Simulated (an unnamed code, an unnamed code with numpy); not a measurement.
# GaAs (2H polytype, cell built by hand): band edges, effective masses and transport, part 2 of 2

Wanted: the gap, valleys, effective masses and constant-relaxation-time transport of GaAs (2H polytype, cell built by hand).

unnamed code; DFT r2SCAN, scalar-relativistic, plane waves, PAW; PAW set soft_1.

So far, gap on the ground-state mesh (eV): step 2 (a first look on a coarse mesh) 1.01; step 3 (relaxing the structure) 0.975; step 4 (tight relaxation) 0.975; step 7 (curvature at the band edges) 0.975.

## Step 8: Boltzmann transport at constant relaxation time

Boltzmann transport with one relaxation time: doping only moves the chemical potential, and τ drops out of the Seebeck and Hall coefficients.

This step: DFT r2SCAN, scalar-relativistic, plane waves, PAW; PAW set soft_1 (unnamed code with numpy post-processing).

This step gave:

```
hole density-of-states mass at 300 K     : 0.914 m_e, all valleys
electron density-of-states mass at 300 K : 0.104 m_e, all valleys; rough where light
gap used                                 : 0.975 eV
```

Rigid bands, constant relaxation time; rows that the mesh does not resolve are left out; y agrees with x. Transport, by row, the first 40 of 43 rows:

| T (K) | doping (cm^-3, + holes) | mu - E_VBM (eV) | S x (uV/K) | S z (uV/K) | sigma/tau x (1/(Ω m s)) | sigma/tau z (1/(Ω m s)) | kappa_e/tau x (W/(m K s)) | kappa_e/tau z (W/(m K s)) | S² sigma/tau x (W/(m K² s)) | S² sigma/tau z (W/(m K² s)) | R_H, B along z (cm³/C) | Lorenz number (1e-8 V²/K²) | conductivity mass (m_e) | minority/majority carriers | mean S with tau ~ 1/DOS (uV/K) |
| --- | --- | --- | --- | --- | --- | --- | --- | --- | --- | --- | --- | --- | --- | --- | --- |
| 300 | -1.00e21 | 1.564 | -41.1 | -31.9 | 1.06e20 | 1.25e20 | 7.96e14 | 8.47e14 | 1.78e11 | 1.27e11 | -0.00614 | 2.42 | 0.252 | 1.20e-28 | -3.3 |
| 300 | -3.00e20 | 1.426 | -57.9 | -93.6 | 4.30e19 | 4.19e19 | 3.20e14 | 2.67e14 | 1.44e11 | 3.67e11 | -0.023 | 2.36 | 0.198 | 8.00e-26 | 16.4 |
| 300 | -1.00e20 | 1.333 | -52 | -114 | 2.11e19 | 9.73e18 | 1.71e14 | 1.09e14 | 5.70e10 | 1.26e11 | -0.0649 | 2.89 | 0.163 | 8.70e-24 | 24.5 |
| 300 | 1.00e17 | 0.1393 | 678.1 | 674.8 | 5.36e15 | 3.46e15 | 2.90e10 | 1.96e10 | 2.47e9 | 1.58e9 | 129 | 1.83 | 0.596 | 7.60e-14 | 633.4 |
| 300 | 1.00e18 | 0.0794 | 479.9 | 476.7 | 5.36e16 | 3.46e16 | 2.91e11 | 1.97e11 | 1.24e10 | 7.87e9 | 12.9 | 1.83 | 0.596 | 7.50e-16 | 435.3 |
| 300 | 3.00e18 | 0.0501 | 385.8 | 382.7 | 1.61e17 | 1.04e17 | 8.78e11 | 5.93e11 | 2.40e10 | 1.52e10 | 4.28 | 1.84 | 0.595 | 8.10e-17 | 341.4 |
| 300 | 1.00e19 | 0.0159 | 283.9 | 281.5 | 5.40e17 | 3.46e17 | 2.98e12 | 2.01e12 | 4.35e10 | 2.75e10 | 1.27 | 1.86 | 0.593 | 6.40e-18 | 240.5 |
| 300 | 3.00e19 | -0.0212 | 194.4 | 194.1 | 1.64e18 | 1.04e18 | 9.31e12 | 6.26e12 | 6.18e10 | 3.91e10 | 0.406 | 1.92 | 0.588 | 5.10e-19 | 153.6 |
| 300 | 1.00e20 | -0.0805 | 108.9 | 113.5 | 5.42e18 | 3.44e18 | 3.37e13 | 2.25e13 | 6.43e10 | 4.44e10 | 0.109 | 2.1 | 0.592 | 1.60e-20 | 74.9 |
| 300 | 3.00e20 | -0.1748 | 57 | 64.9 | 1.49e19 | 1.02e19 | 1.04e14 | 7.37e13 | 4.84e10 | 4.30e10 | 0.0293 | 2.34 | 0.633 | 1.30e-22 | 29.3 |
| 300 | 1.00e21 | -0.3541 | 34.9 | 42.6 | 4.27e19 | 3.63e19 | 3.10e14 | 2.67e14 | 5.19e10 | 6.58e10 | 0.00807 | 2.43 | 0.695 | 3.90e-26 | 21.1 |
| 600 | -1.00e21 | 1.548 | -84.1 | -67.7 | 1.05e20 | 1.14e20 | 1.58e15 | 1.36e15 | 7.42e11 | 5.21e11 | -0.00603 | 2.33 | 0.261 | 6.20e-15 | -4.2 |
| 600 | -3.00e20 | 1.401 | -106.8 | -145.4 | 4.11e19 | 3.85e19 | 6.75e14 | 4.62e14 | 4.69e11 | 8.14e11 | -0.0234 | 2.5 | 0.21 | 3.50e-13 | 30.9 |
| 600 | -1.00e20 | 1.29 | -113.5 | -196 | 1.87e19 | 1.10e19 | 3.38e14 | 2.16e14 | 2.41e11 | 4.22e11 | -0.0695 | 3.07 | 0.175 | 9.00e-12 | 5.3 |
| 600 | -3.00e19 | 1.166 | -133.8 | -198.3 | 7.30e18 | 2.90e18 | 1.22e14 | 7.49e13 | 1.31e11 | 1.14e11 | -0.22 | 3.04 | 0.145 | 3.30e-10 | -41.5 |
| 600 | -1.00e19 | 1.069 | -181.8 | -229.4 | 2.78e18 | 9.45e17 | 4.36e13 | 2.34e13 | 9.19e10 | 4.97e10 | -0.65 | 2.83 | 0.13 | 6.40e-9 | -84.4 |
| 600 | -3.00e18 | 0.9853 | -258.6 | -295.2 | 8.98e17 | 2.88e17 | 1.36e13 | 6.88e12 | 6.00e10 | 2.51e10 | -2.16 | 2.72 | 0.122 | 1.10e-7 | -158.9 |
| 600 | -1.00e18 | 0.9206 | -343.2 | -375 | 3.08e17 | 9.75e16 | 4.57e12 | 2.28e12 | 3.62e10 | 1.37e10 | -6.48 | 2.67 | 0.119 | 1.10e-6 | -244.4 |
| 600 | -1.00e17 | 0.7977 | -536.6 | -565.8 | 3.12e16 | 9.85e15 | 4.61e11 | 2.28e11 | 8.98e9 | 3.15e9 | -64.8 | 2.65 | 0.117 | 1.20e-4 | -438.1 |
| 600 | 1.00e17 | 0.3322 | 763.6 | 773.3 | 5.25e15 | 3.45e15 | 6.77e10 | 4.68e10 | 3.06e9 | 2.06e9 | 110 | 2.18 | 0.606 | 1.20e-4 | 691.8 |
| 600 | 1.00e18 | 0.2129 | 566.8 | 575.8 | 5.24e16 | 3.45e16 | 5.77e11 | 4.36e11 | 1.68e10 | 1.14e10 | 11 | 1.9 | 0.607 | 1.20e-6 | 515.9 |
| 600 | 3.00e18 | 0.1555 | 472.4 | 481.5 | 1.57e17 | 1.04e17 | 1.73e12 | 1.31e12 | 3.51e10 | 2.40e10 | 3.67 | 1.9 | 0.607 | 1.40e-7 | 421.7 |
| 600 | 1.00e19 | 0.0912 | 369.5 | 378.9 | 5.24e17 | 3.45e17 | 5.80e12 | 4.38e12 | 7.15e10 | 4.95e10 | 1.09 | 1.91 | 0.607 | 1.20e-8 | 319.1 |
| 600 | 3.00e19 | 0.0286 | 277.3 | 287.6 | 1.56e18 | 1.03e18 | 1.77e13 | 1.33e13 | 1.20e11 | 8.55e10 | 0.357 | 1.95 | 0.609 | 1.20e-9 | 227.6 |
| 600 | 1.00e20 | -0.0532 | 182.3 | 195.1 | 5.12e18 | 3.44e18 | 6.10e13 | 4.64e13 | 1.70e11 | 1.31e11 | 0.101 | 2.05 | 0.618 | 7.20e-11 | 134.6 |
| 600 | 3.00e20 | -0.1591 | 112.1 | 128.2 | 1.44e19 | 1.04e19 | 1.90e14 | 1.49e14 | 1.81e11 | 1.70e11 | 0.0294 | 2.25 | 0.647 | 3.10e-12 | 67.4 |
| 600 | 1.00e21 | -0.3464 | 66.4 | 79.6 | 4.26e19 | 3.70e19 | 5.99e14 | 5.21e14 | 1.88e11 | 2.35e11 | 0.00816 | 2.34 | 0.691 | 2.50e-14 | 38.5 |
| 900 | -1.00e21 | 1.522 | -120.4 | -100.9 | 1.03e20 | 1.02e20 | 2.26e15 | 1.71e15 | 1.49e12 | 1.04e12 | -0.00593 | 2.25 | 0.275 | 3.50e-10 | 1.8 |
| 900 | -3.00e20 | 1.36 | -154.4 | -182.4 | 3.88e19 | 3.47e19 | 9.94e14 | 5.98e14 | 9.24e11 | 1.15e12 | -0.0234 | 2.56 | 0.226 | 9.60e-9 | 13.7 |
| 900 | -1.00e20 | 1.234 | -178.9 | -249.4 | 1.64e19 | 1.11e19 | 4.72e14 | 2.67e14 | 5.25e11 | 6.88e11 | -0.0731 | 3.06 | 0.193 | 1.50e-7 | -23.6 |
| 900 | -3.00e19 | 1.105 | -219.9 | -308.7 | 6.05e18 | 3.13e18 | 1.77e14 | 1.05e14 | 2.93e11 | 2.98e11 | -0.24 | 3.35 | 0.166 | 2.60e-6 | -79.8 |
| 900 | -1.00e19 | 1 | -281.3 | -371.7 | 2.24e18 | 1.02e18 | 6.49e13 | 3.91e13 | 1.78e11 | 1.41e11 | -0.713 | 3.41 | 0.153 | 3.00e-5 | -145.2 |
| 900 | -3.00e18 | 0.897 | -368.6 | -457.4 | 7.09e17 | 3.05e17 | 2.04e13 | 1.24e13 | 9.64e10 | 6.37e10 | -2.36 | 3.43 | 0.147 | 3.70e-4 | -234.5 |
| 900 | -1.00e18 | 0.8088 | -456.6 | -543.7 | 2.41e17 | 1.02e17 | 7.26e12 | 4.51e12 | 5.03e10 | 3.01e10 | -7.05 | 3.61 | 0.145 | 0.0035 | -323 |
| 900 | -1.00e17 | 0.6475 | -565.6 | -603.8 | 3.24e16 | 1.40e16 | 3.83e12 | 2.83e12 | 1.04e10 | 5.09e9 | -50.1 | 14.8 | - | 0.22 | -493 |
| 900 | 1.00e17 | 0.5294 | -5.7 | 170.3 | 1.31e16 | 7.29e15 | 7.54e12 | 4.56e12 | 432000 | 2.11e8 | -49.1 | 65 | - | 0.22 | -529.6 |
| 900 | 1.00e18 | 0.3695 | 597.8 | 625.5 | 5.07e16 | 3.53e16 | 2.76e12 | 1.62e12 | 1.81e10 | 1.38e10 | 9.08 | 5.8 | 0.62 | 0.0035 | 330.5 |
| 900 | 3.00e18 | 0.2841 | 527.2 | 546.5 | 1.49e17 | 1.05e17 | 3.22e12 | 2.43e12 | 4.15e10 | 3.13e10 | 3.3 | 2.44 | 0.629 | 3.90e-4 | 441.9 |
| 900 | 1.00e19 | 0.1892 | 426.8 | 445.2 | 4.96e17 | 3.49e17 | 8.81e12 | 7.17e12 | 9.04e10 | 6.91e10 | 0.996 | 2.06 | 0.631 | 3.50e-5 | 367.2 |
| 900 | 3.00e19 | 0.0996 | 334.1 | 352.8 | 1.48e18 | 1.05e18 | 2.61e13 | 2.14e13 | 1.65e11 | 1.30e11 | 0.329 | 2.04 | 0.633 | 3.70e-6 | 277.1 |

Mean of the diagonal. Table of Seebeck coefficient by p-type doping:

| p-type doping (cm^-3) | 300 K (μV/K) | 600 K (μV/K) | 900 K (μV/K) |
| --- | --- | --- | --- |
| 1.0e17 | 677 | 767 | 52.9 |
| 1.0e18 | 479 | 570 | 607 |
| 3.0e18 | 385 | 476 | 534 |
| 1.0e19 | 283 | 373 | 433 |
| 3.0e19 | 194 | 281 | 340 |
| 1.0e20 | 110 | 187 | 243 |
| 3.0e20 | 59.6 | 117 | 165 |
| 1.0e21 | 37.4 | 70.8 | 100 |

The density of states has structure finer than the step of the table below, so its rows give means over 0.1 eV, whole bins alone (the curve runs from -1.5 to 2.46 eV). Peaks (eV: height): -1.48: 2.65, 2.42: 3.06.

Table of density of states by energy, zero at the valence-band maximum; means over each step:

| energy (eV) | density of states (states/eV/cell) |
| --- | --- |
| -1.4 | 2.27 |
| -1.3 | 2.08 |
| -1.2 | 1.73 |
| -1.1 | 1.47 |
| -1.0 | 1.24 |
| -0.9 | 1.08 |
| -0.8 | 0.967 |
| -0.7 | 0.827 |
| -0.6 | 0.702 |
| -0.5 | 0.602 |
| -0.4 | 0.508 |
| -0.3 | 0.405 |
| -0.2 | 0.268 |
| -0.1 | 0.167 |
| 0.0 | 0.0403 |
| 0.1 | 0 |
| 0.2 | 0 |
| 0.3 | 0 |
| 0.4 | 0 |
| 0.5 | 0 |
| 0.6 | 0 |
| 0.7 | 0 |
| 0.8 | 0 |
| 0.9 | 0 |
| 1.0 | 0.00295 |
| 1.1 | 0.0119 |
| 1.2 | 0.0271 |
| 1.3 | 0.0455 |
| 1.4 | 0.248 |
| 1.5 | 0.467 |
| 1.6 | 0.741 |
| 1.7 | 1.23 |
| 1.8 | 1.36 |
| 1.9 | 1.53 |
| 2.0 | 1.71 |
| 2.1 | 1.95 |
| 2.2 | 2.06 |
| 2.3 | 2.28 |
| 2.4 | 2.73 |

The hot, lightly doped rows show conduction by both carriers. Its onset is set by the gap, which a semilocal level does not get right.

Settings: bands on 18×18×8 points, 1203 star functions (5 a point), sums on 105×105×55; no shift of the gap.

The thermal density-of-states mass of electrons, 0.10 mₑ, differs from 0.055 mₑ from the curvature and the valley count: the sum on the mesh is rough for so light a band.

## Step 9: What came out

| Property | Result |
| --- | --- |
| gap | 0.975 eV, direct |
| valence-band maximum | Γ |
| conduction-band minimum | Γ |
| electron masses (mₑ) | 0.0493, 0.0582, 0.0582 |
| hole masses along [100], from the top branch down (mₑ) | 0.83, 0.0526 |
| hole masses along [001], from the top branch down (mₑ) | 0.799, 0.799 |
| Seebeck coefficient at 300 K, p-type 1e19 cm⁻³ (x, y, z) | 284, 284, 282 µV/K |

GaAs (2H polytype, cell built by hand) has a direct gap of 0.97 eV at this level, from Γ to Γ, with conductivity masses of 0.055 mₑ (from the curvature) for electrons and 0.60 mₑ (thermal average) for holes. The valence top is 2-fold degenerate, so holes have several branches whose masses depend on direction. At 1e20 cm⁻³ and 300 K the power factor over τ is larger for electrons, by a factor of 1.4; equal relaxation times are assumed, which favours heavy bands. At low doping and high temperature, carriers excited across this gap cut the Seebeck coefficient and raise the Lorenz number. Between 1e17 and 1e18 cm⁻³ the Seebeck coefficient of holes falls by 198 µV/K, the (k/e) ln 10 = 198 µV/K a decade of a non-degenerate gas. The Lorenz number goes from 1.83 there (1.86 for one parabolic band at constant τ) to 2.43 at 1e21 cm⁻³, near the degenerate limit of 2.44, in 1e-8 V²/K². Semilocal functionals usually give gaps that are too small, and light masses that are too light along with them. Spin–orbit coupling is left out, which can shift and split bands of the heavier elements. The PAW files were made for PBE, whichever functional acts on the valence electrons. The cell was built by hand with ideal stacking and relaxed free-standing, without a substrate.

Wall times in the study that this comes from, which may hold more runs than are used here (unnamed code, r2SCAN, GaAs, 4 atoms, cutoff 500 eV), all on 4 threads of Intel Xeon Platinum 8259CL at 2.50GHz (Skylake/Cascade Lake), shared host:

| run | k-mesh | dense mesh | runs | wall time |
| --- | --- | --- | --- | --- |
| SCF | 6×6×4 | – | 1 | 8.7 s |
| cell relaxation | 9×9×4 | – | 2 | 21 to 29 s each |
| SCF, dense-mesh levels and bands, from a saved state | 9×9×4 | 18×18×8 | 1 | 22 s |
| SCF and states at listed k-points, from a saved state | 9×9×4 | – | 2 | 6 to 22 s each |

Each time is that of one step. Some steps read the files of earlier runs, which need not all be listed here.

[Launcher and loader lines and one remark on files are left out of these logs.]

[Logs are printed without paths, hosts, clocks, repeated set-up lines and the standing remarks that a program may print on its own settings, such as how far it seeks lower states.]

[Hosts, paths, dates, database ids (printed as entryN), source tags and the programs' standing remarks are cut or masked in the printed files.]
